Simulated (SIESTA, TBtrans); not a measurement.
# Green-function transport: 21 atomic layers of GaSb(001), Sb-terminated, between Mo(100) leads (relaxed at zero bias, lead layers held), part 3 of 3

Which level of theory is enough for the transmission of 21 atomic layers of GaSb(001), Sb-terminated, between Mo(100) leads (relaxed at zero bias, lead layers held)? The current runs along the third cell vector; the first and last atoms are layers of the leads.

SIESTA 5.4.2 and TBtrans 5.4.2; PBE, numerical atomic orbitals (DZP), PseudoDojo norm-conserving files converted to PSML; other levels are named step by step (the session's first sound run).

So far, conductance (G₀): step 5 (transmission at zero bias, case PBE, DZP, periodic) 0.00736. Also open channels of the lead: step 5 3.28.

## (6) Self-consistent junction, 0 V, case basis SZP

This step: PBE, numerical atomic orbitals (SZP), PseudoDojo norm-conserving files converted to PSML; periodic run of the junction (SIESTA 5.4.2).

Changed here: basis SZP. A smaller basis is cheaper as a rule and a larger one more complete; the conductance shows what that is worth. The electrode was run again at this level first.

DEV.fdf

```
SystemLabel DEV
NumberOfAtoms 47
NumberOfSpecies 3
%block ChemicalSpeciesLabel
  1 42 Mo
  2 51 Sb
  3 31 Ga
%endblock ChemicalSpeciesLabel
LatticeConstant 1.0 Ang
%block LatticeVectors
  4.468915 0.000000 0.000000
  0.000000 4.468915 0.000000
  0.000000 0.000000 53.643510
%endblock LatticeVectors
AtomicCoordinatesFormat Ang
%block AtomicCoordinatesAndAtomicSpecies
  0.000000 0.000000 0.790000 1
  2.234457 2.234457 0.790000 1
  2.234457 0.000000 2.370000 1
  0.000000 2.234457 2.370000 1
  0.000000 0.000000 3.950000 1
  2.234457 2.234457 3.950000 1
  2.234457 0.000000 5.530000 1
  0.000000 2.234457 5.530000 1
  -0.000001 -0.000001 7.107463 1
  2.234457 2.234457 7.144005 1
  2.234457 -0.000000 8.612969 1
  -0.000001 2.234457 8.593998 1
  -0.000000 -0.000000 10.373766 2
  2.234457 -0.000000 12.204627 3
  2.234457 2.234457 13.752502 2
  -0.000000 2.234457 15.327149 3
  0.000001 -0.000000 16.852857 2
  2.234458 0.000001 18.381595 3
  2.234458 2.234458 19.905001 2
  -0.000000 2.234457 21.437406 3
  -0.000000 -0.000000 22.968827 2
  2.234457 -0.000000 24.500195 3
  2.234457 2.234457 26.031897 2
  -0.000000 2.234457 27.563317 3
  -0.000001 -0.000000 29.094820 2
  2.234457 -0.000000 30.626104 3
  2.234457 2.234457 32.158573 2
  -0.000000 2.234457 33.682122 3
  -0.000000 -0.000000 35.210696 2
  2.234457 -0.000000 36.736546 3
  2.234457 2.234457 38.311262 2
  -0.000000 2.234457 39.859089 3
  -0.000000 -0.000000 41.692932 2
  2.234457 -0.000001 43.480233 1
  -0.000001 2.234457 43.461350 1
  -0.000001 -0.000001 44.963143 1
  2.234457 2.234457 44.923551 1
  2.234457 -0.000001 46.563317 1
  -0.000001 2.234457 46.570579 1
  0.000000 0.000000 48.113510 1
  2.234457 2.234457 48.113510 1
  2.234457 0.000000 49.693510 1
  0.000000 2.234457 49.693510 1
  0.000000 0.000000 51.273510 1
  2.234457 2.234457 51.273510 1
  2.234457 0.000000 52.853510 1
  0.000000 2.234457 52.853510 1
%endblock AtomicCoordinatesAndAtomicSpecies
XC.Functional GGA
XC.Authors PBE
PAO.BasisSize SZP
PAO.EnergyShift 0.01 Ry
PAO.SplitNorm 0.15
Mesh.Cutoff 300 Ry
ElectronicTemperature 300 K
Spin non-polarized
MaxSCFIterations 200
SCF.MustConverge true
SCF.DM.Tolerance 0.0001
SCF.H.Tolerance 0.001 eV
SCF.Mixer.Method Pulay
SCF.Mixer.Weight 0.05
SCF.Mixer.History 10
WriteMullikenPop 1
%block kgrid.MonkhorstPack
  6 0 0 0.0
  0 6 0 0.0
  0 0 2 0.0
%endblock kgrid.MonkhorstPack
%block TS.Elecs
  Left
  Right
%endblock TS.Elecs
%block TS.Elec.Left
  HS ELEC.TSHS
  DM-init bulk
  chemical-potential Left
  semi-inf-direction -A3
  electrode-position 1
  bulk true
  Eta 0.0001 eV
  Out-of-core true
  tbt.Out-of-core false
%endblock TS.Elec.Left
%block TS.Elec.Right
  HS ELEC.TSHS
  DM-init bulk
  chemical-potential Right
  semi-inf-direction +A3
  electrode-position end -1
  bulk true
  Eta 0.0001 eV
  Out-of-core true
  tbt.Out-of-core false
%endblock TS.Elec.Right
%block TS.ChemPots
  Left
  Right
%endblock TS.ChemPots
%block TS.ChemPot.Left
  mu V/2
  contour.eq
    begin
      C-Left
      T-Left
    end
%endblock TS.ChemPot.Left
%block TS.Contour.C-Left
  part circle
  from -80.0 eV + V/2 to -10 kT + V/2
  points 40
  method g-legendre
%endblock TS.Contour.C-Left
%block TS.Contour.T-Left
  part tail
  from prev to inf
  points 10
  method g-fermi
%endblock TS.Contour.T-Left
%block TS.ChemPot.Right
  mu -V/2
  contour.eq
    begin
      C-Right
      T-Right
    end
%endblock TS.ChemPot.Right
%block TS.Contour.C-Right
  part circle
  from -80.0 eV - V/2 to -10 kT - V/2
  points 40
  method g-legendre
%endblock TS.Contour.C-Right
%block TS.Contour.T-Right
  part tail
  from prev to inf
  points 10
  method g-fermi
%endblock TS.Contour.T-Right
TS.Elecs.Neglect.Principal true
TS.Contours.Eq.Pole 2.5 eV
%block TS.Contours.nEq
  neq
%endblock TS.Contours.nEq
%block TS.Contour.nEq.neq
  part line
  from -|V|/2 - 5 kT to |V|/2 + 5 kT
  delta 0.02 eV
  method mid-rule
%endblock TS.Contour.nEq.neq
Diag.ParallelOverK true
SaveElectrostaticPotential true
DM.UseSaveDM true
SolutionMethod diagon
TS.HS.Save true
```

The run is started by

```sh
> OMP_NUM_THREADS=1 mpirun -n 4 siesta DEV.fdf > szp.scf0.out
```

The program printed:

```text
[...]
initatomlists: Number of atoms, orbitals, and projectors:     47   632   846
siesta: k-grid: Number of k-points = 46
Attempting to read DM from file... Failed...
InitMesh: MESH = 48 x 48 x 576 = 1327104
[...]
iscf     Eharris(eV)        E_KS(eV)     FreeEng(eV)     dDmax    Ef(eV) dHmax(eV)
[...]
scf:   25   -97703.379885   -97703.379892   -97703.419848  0.000142 -3.600257  0.005067
   scf:   26   -97703.379881   -97703.379887   -97703.419852  0.000088 -3.600430  0.001845
   scf:   27   -97703.379885   -97703.379886   -97703.419852  0.000016 -3.600454  0.001415
   scf:   28   -97703.379887   -97703.379887   -97703.419852  0.000017 -3.600457  0.000763
[...]
SCF Convergence by DM+H criterion
max |DM_out - DM_in|         :     0.0000168260
max |H_out - H_in|      (eV) :     0.0007628500
SCF cycle converged after 28 iterations
siesta:         Total =  -97703.379887
siesta:         Fermi =      -3.600457
Job completed
```

Wall time 12 min (4 MPI ranks of Intel Xeon Platinum 8259CL at 2.50GHz (Skylake/Cascade Lake), shared host); peak memory 1.8 GiB.

Numbers from this step:

* free energy: -97703.4199 eV
* Fermi energy: -3.600 eV
* orbitals: 632
* lead step: 0.06935 eV

Counted from each run's Fermi level, the end layer's on-site energies lie 0.069 eV from those of the bulk electrode, a step that scatters a little. The largest force on an atom between the electrode layers is 0.49 eV/Å.

## (7) T(E) at 0 V, case basis SZP

This step: PBE, numerical atomic orbitals (SZP), PseudoDojo norm-conserving files converted to PSML; Hamiltonian of the periodic cell between leads' self-energies (TBtrans 5.4.2).

TBT.fdf

```
TS.Voltage 0 eV
TBT.HS DEV.TSHS
%block TBT.k
  6 0 0 0.0
  0 6 0 0.0
  0 0 1 0.0
%endblock TBT.k
%block TBT.Contour.line
  from -1.02 eV to 1.02 eV
  delta 0.04 eV
  method mid-rule
%endblock TBT.Contour.line
TBT.T.Bulk true
TBT.DOS.Gf true
TBT.T.Eig 3
TBT.Elecs.Eta 0.0001 eV
%include DEV.fdf
```

The run is started by

```sh
> OMP_NUM_THREADS=1 mpirun -n 4 tbtrans TBT.fdf > szp.tbt0.out
```

The program printed:

```text
[set-up: chosen lines alone; mixer, timer, moment and ruler lines and repeats of a warning are left out throughout]
                           *  WELCOME TO TBtrans  *
reinit: Reading from file TBT.fdf
reinit: System Label: DEV
tbt: Number of transport k-points = 20
tbt: Electronic temperature (reference)             =  300.0000 K
tbt: No applied bias
tbt:           >> Electrodes <<
tbt: >> Left
tbt:   Chemical shift                               =    0.000000 eV
tbt:   Electronic temperature                       =  300.000000 K
[...]
Overlap          :  S(98,5207)|@R=2 = -0.528E-11
 Right principal cell is extending out with 128 elements:
    Atom 1 connects with atom 8
    Orbital 7 connects with orbital 98
    Hamiltonian value: |H(7,7898)|@R=-2 =  0.431E-06 eV
    Overlap          :  S(7,7898)|@R=-2 = -0.528E-11
Region (31): [A]-device
  [ 9 -- 39 ]
  [ 1 -- 8 ]
  [ 9 -- 14 ]
  [ 40 -- 47 ]
  [ 33 -- 39 ]
Region (6): [TRI] device region
tbt: [memory] sum of electrode and sparse: 14.756 MB
tbt: Estimated file size of DEV.TBT.nc: 2.490 MB
[...]
Currents (ensure entire Fermi function window):
Left -> Right, V [V] / I [A]:  0.00000     V /  0.00000     A
Left -> Right, V [V] / P [W]:  0.00000     V /  0.00000     W
```

It took 63 s on 4 MPI ranks; peak memory 0.25 GiB.

This step gave:

| Property | Result |
| --- | --- |
| transmission at the Fermi level | 0.005943 |
| conductance | 0.007958 G₀ |
| conductance per area | 3.09e12 S/m² |

One spin. Table of transmission by energy, zero at the Fermi level:

energy (eV), transmission and a bar:
```
   -1.000      0.178 #########################
   -0.920      0.034 ####
   -0.800      0.096 #############
   -0.760      0.142 ####################
   -0.720      0.105 ##############
   -0.600      0.057 ########
   -0.520      0.056 ########
   -0.480      0.069 #########
   -0.440      0.017 ##
   -0.320      0.007 #
   -0.240      0.009 #
   -0.160      0.015 ##
   -0.040      0.011 #
    0.000      0.006 
    0.040      0.004 
    0.160      0.003 
    0.240      0.003 
    0.320      0.065 #########
    0.440      0.088 ############
    0.520      0.137 ###################
    0.560      0.166 #######################
    0.600      0.154 #####################
    0.720      0.162 ######################
    0.800      0.118 ################
    0.880      0.215 ##############################
    0.920      0.203 ############################
    1.000      0.123 #################
```

The conductance is 0.00796 G0, 8.1 % over that of the case PBE, DZP, periodic. That is a thermal mean; T at the Fermi level itself gives 0.00594 G0. The largest eigenchannels at the Fermi level pass 0.0057 and 2.4e-4 (means over the transverse mesh). Per area that is a resistance of 0.324 Ω µm².

## (8) Levels compared

This step: transmission of one junction over levels of basis, functional and code, with cost (SIESTA post-processed).

The levels are set side by side. They share one geometry, unless a row names other leads, so they differ by the settings that each row names.

Times from shared hosts. Ladder, by row:

```
             level  program  T at E_F, sum over listed spins  conductance (G0)  r.m.s. of T(E) from the first row  core-minutes, all zero-bias steps
PBE, DZP, periodic  TBtrans                         0.005226          0.007363                                  0                              142.5
         basis SZP  TBtrans                         0.005943          0.007958                            0.02213                              54.83
```

1e-10 stands for smaller values and for energies where a level's lead has no channel. Transmission against energy, zero at the Fermi level:

```
energy (eV)  PBE, DZP, periodic  basis SZP
     -1.000               0.229      0.178
     -0.920              0.0351     0.0336
     -0.880              0.0315     0.0358
     -0.800              0.0462     0.0960
     -0.760               0.158      0.142
     -0.720               0.107      0.105
     -0.640               0.103     0.0868
     -0.600               0.131     0.0572
     -0.520              0.0297     0.0565
     -0.440              0.0592     0.0168
     -0.360              0.0288     0.0132
     -0.320              0.0202    0.00665
     -0.240              0.0126    0.00928
     -0.160              0.0207     0.0149
     -0.120              0.0308     0.0248
     -0.040             0.00945     0.0107
      0.000             0.00523    0.00594
      0.040             0.00385    0.00384
      0.120             0.00300    0.00281
      0.160             0.00283    0.00263
      0.240             0.00306    0.00259
      0.320              0.0423     0.0652
      0.360              0.0572     0.0361
      0.440               0.109     0.0880
      0.520               0.164      0.137
      0.600               0.157      0.154
      0.640               0.152      0.144
      0.680               0.185      0.152
      0.720               0.161      0.162
      0.800               0.118      0.118
      0.880               0.247      0.215
      0.920               0.184      0.203
      1.000               0.136      0.123
```

## (9) Summary of results

| Property | Result |
| --- | --- |
| conductance, PBE, DZP, periodic | 0.00736 G₀ |
| conductance, basis SZP | 0.00796 G₀ |
| largest force component left on a free atom in the relaxation shown, at its settings | 0.0891 eV/Å |

**Reading.** The conductance is 0.00736 G0 by PBE, DZP, periodic and spans 0.00736 (PBE, DZP, periodic) to 0.00796 G0 (basis SZP) over the 2 levels of the ladder counted here; side tests aren't counted. So the choice hardly matters here. In the case PBE, DZP, periodic the junction passes 0.23 % of what the lead's channels allow, which is tunnelling. Among rungs that give a conductance the cost spans 55 to 142 core-minutes on shared hosts, where costs within about 30 % count as alike and the number of cycles enters too; among the ladder's rungs the cheapest within 10 % of the conductance by PBE, DZP, periodic is basis SZP, a match at the Fermi level that need not hold over the whole curve. The transverse mesh and the energy step were not refined, so the conductance is not shown to be converged. The barrier is strained to the lead's lattice, with one termination and registry; semilocal functionals give it too small a gap. Of the session's 8 records, 1 is not shown: repeated electrode runs and relaxations, cycles of the same form as earlier ones, some side tests of settings, or summaries that rest on unsound runs.

[Logs are printed without paths, hosts, clocks, repeated set-up lines and the standing remarks that a program may print on its own settings, such as how far it seeks lower states.]

[Hosts, paths, dates, database ids (printed as entryN), source tags and the programs' standing remarks are cut or masked in the printed files.]

[The hand estimate by Mott's formula is printed only where it lies within 25 % of the full integral.]
